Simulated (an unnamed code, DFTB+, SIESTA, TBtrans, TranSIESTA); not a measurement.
# Green-function transport: phenylene between two Au chains, part 5 of 6

Which level of theory is enough for the transmission of phenylene between two Au chains? The current runs along the third cell vector; the first and last atoms are layers of the leads.

SIESTA 5.4.2, TranSIESTA 5.4.2, TBtrans 5.4.2, the unnamed code and DFTB+ 25.1; PBE, numerical atomic orbitals (DZP), PseudoDojo norm-conserving files converted to PSML; other levels are named step by step (the session's first sound run).

So far. Step 11 (Transmission and current under bias, bias 0.9 V): The current is 34.2 μA for both spins, so I/V is 0.490 G0. TBtrans prints one spin, half of that. By hand: Landauer's sum over the window from -0.45 to 0.45 eV: T at five even points is 0.501, 0.663, 0.592, 0.332, 0.171, Simpson's rule gives a mean of 0.486, and I ≈ 77.48 µS × 0.486 × 0.9 V = 33.9 μA, with sharp Fermi edges.

## 14. Transmission at zero bias, case basis SZ

This step: PBE, numerical atomic orbitals (SZ), PseudoDojo norm-conserving files converted to PSML; open system by non-equilibrium Green functions (TBtrans 5.4.2).

TBT.fdf

```
TS.Voltage 0 eV
%block TBT.k
  1 0 0 0.0
  0 1 0 0.0
  0 0 1 0.0
%endblock TBT.k
%block TBT.Contour.line
  from -2.0125 eV to 2.0125 eV
  delta 0.025 eV
  method mid-rule
%endblock TBT.Contour.line
TBT.T.Bulk true
TBT.DOS.Gf true
TBT.T.Eig 3
TBT.Elecs.Eta 0.0001 eV
TBT.DOS.A true
TBT.Current.Orb true
%include DEV.fdf
```

Started as:

```bash
OMP_NUM_THREADS=1 mpirun -n 2 tbtrans TBT.fdf > szp.tbt0.out
```

What it wrote:

```text
[set-up: chosen lines alone; mixer, timer, moment and ruler lines and repeats of a warning are left out throughout]
                           *  WELCOME TO TBtrans  *
reinit: Reading from file TBT.fdf
reinit: System Label: DEV
tbt: Number of transport k-points = 1
tbt: Electronic temperature (reference)             =  300.0000 K
tbt: No applied bias
tbt:           >> Electrodes <<
tbt: >> Left
tbt:   Chemical shift                               =    0.000000 eV
tbt:   Electronic temperature                       =  300.000000 K
[...]
tbt:   Electronic temperature                       =  300.000000 K
tbt:   Electrode self-energy imaginary Eta          =  0.1000E-03 eV
ts:              >> TBtrans contour <<
 Left principal cell is perfect!
 Right principal cell is perfect!
Region (14): [A]-device
  [ 4 -- 17 ]
  [ 1 -- 3 ]
  [ 4 -- 5 ]
  [ 18 -- 20 ]
  [ 16 -- 17 ]
Region (4): [TRI] device region
tbt: Estimated file size of DEV.TBT.nc: 1.969 MB
[...]
Currents (ensure entire Fermi function window):
Left -> Right, V [V] / I [A]:  0.00000     V /  0.00000     A
Left -> Right, V [V] / P [W]:  0.00000     V /  0.00000     W
```

One spin. Table of transmission by energy, zero at the Fermi level:

energy (eV), transmission and a bar:
```
   -2.000       1.03 ##############################
   -1.900       1.00 #############################
   -1.800       0.96 ############################
   -1.700       0.92 ###########################
   -1.600       0.87 #########################
   -1.500       0.82 ########################
   -1.400       0.76 ######################
   -1.325       1.02 ##############################
   -1.300       0.87 #########################
   -1.200       0.78 #######################
   -1.100       0.76 ######################
   -1.000       0.75 ######################
   -0.900       0.73 #####################
   -0.800       0.69 ####################
   -0.700       0.64 ###################
   -0.600       0.60 #################
   -0.500       0.56 ################
   -0.400       0.55 ################
   -0.300       0.59 #################
   -0.200       0.89 ##########################
   -0.100       0.53 ###############
    0.000       0.24 #######
    0.100       0.12 ###
    0.200       0.07 ##
    0.300       0.04 #
    0.400       0.03 #
    0.500       0.02 #
    0.600       0.01 
    0.700       0.01 
    0.800       0.01 
    0.900       0.01 
    1.000       0.01 
    1.100       0.00 
    1.200       0.00 
    1.300       0.00 
    1.400       0.00 
    1.500       0.00 
    1.600       0.00 
    1.700       0.00 
    1.800       0.00 
    1.900       0.00 
    2.000       0.00
```

The conductance is 0.256 G0, 0.34 times that of the case PBE, DZP. The thermopower is positive, since T(E) falls through the Fermi level.

## 15. The junction as a periodic cell, case GFN1-xTB

This step: GFN1-xTB Hamiltonian of the periodic cell between leads' self-energies (DFTB+ 25.1).

Changed here: GFN1-xTB. A cheaper Hamiltonian on the same geometry shows what the approximation costs. The periodic cell gives self-consistent charges, from which the Hamiltonian is then written out; one principal layer of the lead was run in the same way.

dftb_in.hsd

```
Geometry = GenFormat {
  <<< "geo.gen"
}
Hamiltonian = xTB {
  Method = "GFN1-xTB"
  SccTolerance = 1e-06
  MaxSccIterations = 300
  Mixer = Broyden {
    MixingParameter = 0.1
  }
  Filling = Fermi {
    Temperature [K] = 300
  }
  KPointsAndWeights = SupercellFolding {
    1 0 0
    0 1 0
    0 0 2
    0.0 0.0 0.0
  }
}
Options {
  WriteChargesAsText = Yes
}
Analysis {
  MullikenAnalysis = Yes
  PrintForces = Yes
}
ParserOptions {
  ParserVersion = 14
}
```

geo.gen

```
20 S
  Au C H
   1 1     5.399091     4.500000     1.300000
   2 1     5.399091     4.500000     3.900000
   3 1     5.399091     4.500000     6.500000
   4 1     5.399091     4.500000     9.100000
   5 1     5.399091     4.500000    11.700000
   6 2     5.399091     4.500000    13.760000
   7 3     7.548181     4.500000    13.914048
   8 3     3.250000     4.500000    13.914048
   9 2     6.607045     4.500000    14.457413
  10 2     4.191136     4.500000    14.457413
  11 2     6.607045     4.500000    15.852239
  12 2     4.191136     4.500000    15.852239
  13 3     7.548181     4.500000    16.395604
  14 3     3.250000     4.500000    16.395604
  15 2     5.399091     4.500000    16.549652
  16 1     5.399091     4.500000    18.609652
  17 1     5.399091     4.500000    21.209652
  18 1     5.399091     4.500000    23.809652
  19 1     5.399091     4.500000    26.409652
  20 1     5.399091     4.500000    29.009652
  0.0 0.0 0.0
  10.798181 0.000000 0.000000
  0.000000 9.000000 0.000000
  0.000000 0.000000 30.309652
```

Started as:

```bash
OMP_NUM_THREADS=2 dftb+ > dftb.out
```

What it wrote:

```text
|  DFTB+ development version (commit: a23bfb2)
[...]
WARNING!
-> Dipole printed for extended system : value printed is not well defined
[...]
Mode:                        Static calculation
Self consistent charges:     Yes
SCC-tolerance:                 0.100000E-05
Max. scc iterations:                    300
[...]
Electronic solver:           Relatively robust
Mixer:                       Broyden mixer
[...]
-> parametrization:          GFN1-xTB
-> repulsion:                Yes
-> dispersion:               Yes
-> halogen bonding:          Yes
-> electrostatics:           Yes
   -> isotropic:             Yes
   -> anisotropic:           No
   -> third-order:           Yes
[...]
Included shells:            Au:  d, s, p
                             C:  s, p
                             H:  s, s2
[...]
***  Geometry step: 0
 iSCC Total electronic   Diff electronic      SCC error
    1   -0.54306918E+02    0.00000000E+00    0.14100753E+01
    2   -0.54466664E+02   -0.54306918E+02    0.11160715E+01
    3   -0.49107224E+02   -0.15974619E+00    0.10191631E+01
    4   -0.53513557E+02    0.53594393E+01    0.10766881E+01
    5   -0.53088033E+02   -0.44063323E+01    0.83529786E+00
    6   -0.54465319E+02    0.42552394E+00    0.48196646E+00
    7   -0.54630405E+02   -0.13772862E+01    0.15981273E+00
    8   -0.54272947E+02   -0.16508604E+00    0.30698393E+00
    9   -0.54130934E+02    0.35745853E+00    0.36449831E+00
   10   -0.54241002E+02    0.14201249E+00    0.32076208E+00
   11   -0.54595045E+02   -0.11006812E+00    0.96216180E-01
   12   -0.54550574E+02   -0.35404306E+00    0.19911299E+00
   13   -0.54574780E+02    0.44471670E-01    0.18819381E+00
   14   -0.54571463E+02   -0.24206824E-01    0.19798268E+00
   15   -0.54621801E+02    0.33173904E-02    0.16802703E+00
   16   -0.54627865E+02   -0.50338066E-01    0.10338274E+00
   17   -0.54627606E+02   -0.60635147E-02    0.10498937E+00
   18   -0.54629746E+02    0.25836247E-03    0.90007258E-01
   19   -0.54626792E+02   -0.21400141E-02    0.87031809E-01
[...]
20   -0.54631606E+02    0.29538907E-02    0.36446163E-01
   21   -0.54635124E+02   -0.48132351E-02    0.26665745E-01
   22   -0.54635491E+02   -0.35186839E-02    0.25731495E-01
   23   -0.54634779E+02   -0.36641402E-03    0.26938838E-01
   24   -0.54640139E+02    0.71174380E-03    0.21461552E-01
   25   -0.54640349E+02   -0.53596295E-02    0.13839107E-01
   26   -0.54640323E+02   -0.21064210E-03    0.80592098E-02
   27   -0.54640292E+02    0.26454966E-04    0.14676634E-01
   28   -0.54640406E+02    0.30598633E-04    0.72705843E-02
   29   -0.54640458E+02   -0.11414640E-03    0.21638204E-02
   30   -0.54640459E+02   -0.51474476E-04    0.25621763E-02
   31   -0.54640466E+02   -0.11073287E-05    0.85577506E-03
   32   -0.54640466E+02   -0.67184109E-05    0.39241362E-03
   33   -0.54640466E+02   -0.36045953E-06    0.25500943E-03
   34   -0.54640467E+02    0.10223714E-06    0.20939963E-03
   35   -0.54640467E+02   -0.65952027E-06    0.73099756E-04
   36   -0.54640467E+02    0.13261236E-07    0.46482917E-04
   37   -0.54640467E+02    0.12582007E-08    0.30474962E-04
   38   -0.54640467E+02   -0.34189760E-07    0.15982168E-04
   39   -0.54640467E+02   -0.12171164E-07    0.97077783E-05
[...]
40   -0.54640467E+02   -0.68541226E-08    0.83958803E-05
   41   -0.54640467E+02    0.30719605E-09    0.43007645E-05
   42   -0.54640467E+02   -0.18087221E-08    0.30016962E-05
   43   -0.54640467E+02    0.27718983E-09    0.16308722E-05
[...]
44   -0.54640467E+02    0.19920776E-09    0.41686213E-06
Total Energy:                      -54.3868200609 H        -1479.9407 eV
Extrapolated to 0K:                -54.3878261490 H        -1479.9680 eV
Total Mermin free energy:          -54.3888322371 H        -1479.9954 eV
```

Numbers from this step:

- Fermi energy: -10.87 eV

## 16. T(E) at 0 V, case GFN1-xTB

run.py

```python
import json, re
import numpy as np
from numpy.linalg import inv, eigh, eigvalsh

Ha = 27.211386
n_lead, slices = 3, [0, 3, 17]      # atoms of a principal layer; first atom of each slice of the device
order = list(range(20))      # atoms of the device by height
energies = np.arange(-2.0125, 2.0125 + 1e-9, 0.025)
eta, temperature, mesh, align = 0.0001, 300, (1, 1), True


def read(path):
    """Blocks (atom, neighbour, cell, matrix) of hamreal1.dat or overreal.dat."""
    words = re.sub(r'#.*', '', open(path).read()).split()
    n = int(words[0])
    norb = [int(w) for w in words[3:1 + 3 * n:3]]
    blocks, i = [], 1 + 3 * n
    while i < len(words):
        a, b, cell = int(words[i]) - 1, int(words[i + 2]) - 1, [int(w) for w in words[i + 3:i + 6]]
        m = np.array(words[i + 6:i + 6 + norb[a] * norb[b]], float).reshape(norb[a], norb[b])
        blocks.append((a, b, cell, m))
        i += 6 + m.size
    return np.r_[0, np.cumsum(norb)], blocks


def matrix(data, k, R):
    """The block between cell 0 and cell R along the current, at wave vector k across it."""
    at, blocks = data
    M = np.zeros((at[-1], at[-1]), complex)
    for a, b, c, m in blocks:
        phase = np.exp(2j * np.pi * (k[0] * c[0] + k[1] * c[1]))
        if c[2] == R:
            M[at[a]:at[a + 1], at[b]:at[b + 1]] += m * phase
        if c[2] == -R and a != b:      # a pair of unlike atoms is listed once
            M[at[b]:at[b + 1], at[a]:at[a + 1]] += m.T * phase.conjugate()
    return M


def fermi_level(folder):
    return float(re.search(r'Fermi level:.*H +(\S+) eV', open(folder + '/detailed.out').read())[1])


def surface(a0, a1):
    es, e, a, b = a0.copy(), a0.copy(), a1[0].copy(), a1[1].copy()
    for _ in range(200):
        g = inv(e)
        ag, bg = a @ g, b @ g
        es, e = es - ag @ b, e - ag @ b - bg @ a
        a, b = -ag @ a, -bg @ b
        if abs(a).max() < 1e-11:
            break
    return inv(es)


files = {f: [read(f'{f}/{x}') for x in ('hamreal1.dat', 'overreal.dat')] for f in ('lead', 'device')}
fermi = fermi_level('device')
at = files['device'][0][0]
cut = [np.concatenate([np.arange(at[a], at[a + 1]) for a in order[i:j]]) for i, j in zip(slices, slices[1:] + [len(order)])]
points = [(i, j) for i in range(mesh[0]) for j in range(mesh[1]) if (i, j) <= (-i % mesh[0], -j % mesh[1])]
weights = [(1 if (i, j) == (-i % mesh[0], -j % mesh[1]) else 2) / (mesh[0] * mesh[1]) for i, j in points]
T, N, top, tail, dropped = np.zeros(len(energies)), np.zeros(len(energies)), np.zeros((3, len(energies))), 0.0, 0.0
for (i, j), w in zip(points, weights):
    k = (i / mesh[0], j / mesh[1])
    H, S = Ha * matrix(files['device'][0], k, 0), matrix(files['device'][1], k, 0)
    (H0, H1, H2), (S0, S1) = [Ha * matrix(files['lead'][0], k, R) for R in range(3)], [matrix(files['lead'][1], k, R) for R in range(2)]
    n = len(H0)
    shift = np.mean(np.diag(H)[:n] - np.diag(H0)).real if align else fermi - fermi_level('lead')
    H0, H1, zero = H0 + shift * S0, H1 + shift * S1, fermi_level('lead') + shift
    tail = max(tail, abs(H2).max())
    dropped = max([dropped] + [abs(H[np.ix_(a, b)]).max() for a, b in zip(cut, cut[2:])])
    for m, e in enumerate(energies):
        z = zero + e + 1j * eta
        a0, up, down = z * S0 - H0, z * S1 - H1, z * S1.conj().T - H1.conj().T
        sl, sr = down @ surface(a0, (down, up)) @ up, up @ surface(a0, (up, down)) @ down
        gl, gr = 1j * (sl - sl.conj().T), 1j * (sr - sr.conj().T)
        A = (zero + e) * S - H
        g = g1 = inv(A[np.ix_(cut[0], cut[0])] - sl)
        for a, b in zip(cut, cut[1:]):
            v = A[np.ix_(a, b)]
            g = inv(A[np.ix_(b, b)] - v.conj().T @ g @ v - (sr if b is cut[-1] else 0))
            g1 = -g1 @ v @ g
        x, u = eigh(gl)
        root = u * np.sqrt(x.clip(0))
        t = eigvalsh(root.conj().T @ g1 @ gr @ g1.conj().T @ root)[::-1].clip(0)
        bulk = inv(a0 - sl - sr)
        T[m] += w * t.sum()
        N[m] += w * np.trace(gl @ bulk @ gr @ bulk.conj().T).real
        top[:, m] += w * t[:3]

print(f'orbitals: device {at[-1]}, principal layer {n}; slices {len(cut)}; k points {len(points)}')
print(f'Fermi level of the device cell {fermi:.4f} eV; shift of the lead {shift:.4f} eV; zero of energy (Fermi level of the lead) {zero:.4f} eV')
print(f'largest element left out: past the next layer of the lead {tail:.1e} eV, between slices {dropped:.1e} eV')
print('  E-E_F (eV)   T (one spin)   channels   three largest eigenchannels')
for row in zip(energies, T, N, *top):
    print('%10.3f  %12.4e  %9.4f  %10.3e %10.3e %10.3e' % row)
kT = 8.617333e-5 * temperature
fine = np.linspace(energies[0], energies[-1], 6001)
y = np.exp(np.interp(fine, energies, np.log(T + 1e-30)))
f = 1 / (1 + np.exp(np.clip(fine / kT, -200, 200)))
G = np.trapezoid(y * f * (1 - f) / kT, fine)
seebeck = -np.trapezoid(y * f * (1 - f) / kT * fine, fine) / (G * temperature) * 1e6
print(f'conductance at {temperature} K: {G:.5g} G0 a cell; thermopower {seebeck:.4g} uV/K')
json.dump(dict(E=energies.tolist(), T=T.tolist(), N=N.tolist(), top=top.tolist(), G=G, seebeck=seebeck, tail=tail, dropped=dropped,
               shift=shift, orbitals=int(at[-1]), lead=n), open('result.json', 'w'))
```

device/dftb_in.hsd, as its differences from dftb_in.hsd of step 15:

```diff
@@ -19,9 +19,7 @@
   }
+  ReadInitialCharges = Yes
 }
 Options {
-  WriteChargesAsText = Yes
-}
-Analysis {
-  MullikenAnalysis = Yes
-  PrintForces = Yes
+  ReadChargesAsText = Yes
+  WriteRealHS = Yes
 }
```

Started as:

```bash
(cd lead && OMP_NUM_THREADS=2 dftb+ > dump.out)
(cd device && OMP_NUM_THREADS=2 dftb+ > dump.out)
OMP_NUM_THREADS=1 python run.py
```

What it wrote:

```text
orbitals: device 122, principal layer 27; slices 3; k points 1
Fermi level of the device cell -10.8691 eV; shift of the lead 0.1855 eV; zero of energy (Fermi level of the lead) -10.8489 eV
largest element left out: past the next layer of the lead 9.2e-05 eV, between slices 0.0e+00 eV
  E-E_F (eV)   T (one spin)   channels   three largest eigenchannels
    -2.013    5.9867e-01     0.9996   5.987e-01  2.619e-10  7.309e-12
    -1.988    5.8237e-01     0.9996   5.824e-01  4.827e-09  2.355e-10
    -1.963    5.6564e-01     0.9996   5.656e-01  1.222e-06  1.074e-07
    -1.938    1.4356e+00     2.9871   6.875e-01  5.486e-01  1.994e-01
    -1.913    1.5247e+00     2.9931   9.098e-01  5.314e-01  8.342e-02
[... further lines left out ...]
     1.912    2.1305e-02     0.9998   2.131e-02  5.706e-16  7.767e-18
     1.937    2.0334e-02     0.9998   2.033e-02  7.946e-16  8.874e-18
     1.962    1.9395e-02     0.9998   1.940e-02  1.119e-15  1.189e-17
     1.987    1.8489e-02     0.9998   1.849e-02  1.595e-15  1.634e-17
     2.012    1.7614e-02     0.9998   1.761e-02  2.302e-15  2.285e-17
conductance at 300 K: 0.85656 G0 a cell; thermopower 1.265 uV/K
```

The job ended after 0.79 s (1 thread; peak memory 0.18 GiB).

One spin. Transmission against energy, zero at the Fermi level:

| energy (eV) | transmission |
| --- | --- |
| -1.988 | 0.582 |
| -1.913 | 1.52 |
| -1.812 | 1.49 |
| -1.712 | 1.35 |
| -1.613 | 1.31 |
| -1.512 | 1.28 |
| -1.488 | 1.45 |
| -1.413 | 1.29 |
| -1.312 | 1.24 |
| -1.212 | 1.19 |
| -1.113 | 1.19 |
| -1.012 | 1.18 |
| -0.912 | 1.12 |
| -0.812 | 0.901 |
| -0.713 | 0.617 |
| -0.613 | 0.472 |
| -0.512 | 0.820 |
| -0.487 | 1.02 |
| -0.412 | 0.479 |
| -0.312 | 0.747 |
| -0.212 | 0.739 |
| -0.113 | 0.825 |
| -0.013 | 0.864 |
| 0.013 | 0.877 |
| 0.113 | 0.763 |
| 0.212 | 0.590 |
| 0.312 | 0.441 |
| 0.412 | 0.334 |
| 0.512 | 0.260 |
| 0.613 | 0.208 |
| 0.713 | 0.170 |
| 0.812 | 0.141 |
| 0.912 | 0.117 |
| 0.988 | 0.103 |
| 1.113 | 0.0834 |
| 1.212 | 0.0706 |
| 1.288 | 0.0623 |
| 1.413 | 0.0506 |
| 1.488 | 0.0447 |
| 1.613 | 0.0362 |
| 1.712 | 0.0305 |
| 1.788 | 0.0267 |
| 1.913 | 0.0213 |
| 1.988 | 0.0185 |

The conductance is 0.857 G0, 14 % over that of the case PBE, DZP.

## 17. The junction as a periodic cell, case GFN2-xTB

This step: GFN2-xTB Hamiltonian of the periodic cell between leads' self-energies (DFTB+ 25.1).

Changed here: GFN2-xTB. A cheaper Hamiltonian on the same geometry shows what the approximation costs.

Changes to dftb_in.hsd since step 15:

```diff
@@ -4,3 +4,3 @@
 Hamiltonian = xTB {
-  Method = "GFN1-xTB"
+  Method = "GFN2-xTB"
   SccTolerance = 1e-06
```

geo.gen is that of step 15.

Started as:

```bash
OMP_NUM_THREADS=2 dftb+ > dftb.out
```

What it wrote:

```text
|  DFTB+ development version (commit: a23bfb2)
[...]
WARNING!
-> Dipole printed for extended system : value printed is not well defined
[...]
Mode:                        Static calculation
Self consistent charges:     Yes
SCC-tolerance:                 0.100000E-05
Max. scc iterations:                    300
[...]
Electronic solver:           Relatively robust
Mixer:                       Broyden mixer
[...]
-> parametrization:          GFN2-xTB
-> repulsion:                Yes
-> dispersion:               Yes
[...]
5   -0.55178301E+02   -0.31212756E+00    0.31231060E+00
[... further lines left out ...]
   30   -0.55226717E+02   -0.19260618E-07    0.55443980E-05
   31   -0.55226717E+02    0.19124464E-07    0.41551010E-05
   32   -0.55226717E+02   -0.21269855E-07    0.17080361E-05
   33   -0.55226717E+02    0.39661082E-07    0.10867590E-05
[...]
34   -0.55226717E+02   -0.86921332E-08    0.54514163E-06
Total Energy:                      -54.9653876358 H        -1495.6843 eV
Extrapolated to 0K:                -54.9660553932 H        -1495.7025 eV
Total Mermin free energy:          -54.9667231505 H        -1495.7206 eV
```

Numbers from this step:

```
Fermi energy : -9.365 eV
```

(Part 5 of 6 ends here.)

[Logs are printed without paths, hosts, clocks, repeated set-up lines and the standing remarks that a program may print on its own settings, such as how far it seeks lower states.]

[Hosts, paths, dates, database ids (printed as entryN), source tags and the programs' standing remarks are cut or masked in the printed files.]

[The hand estimate by Mott's formula is printed only where it lies within 25 % of the full integral.]
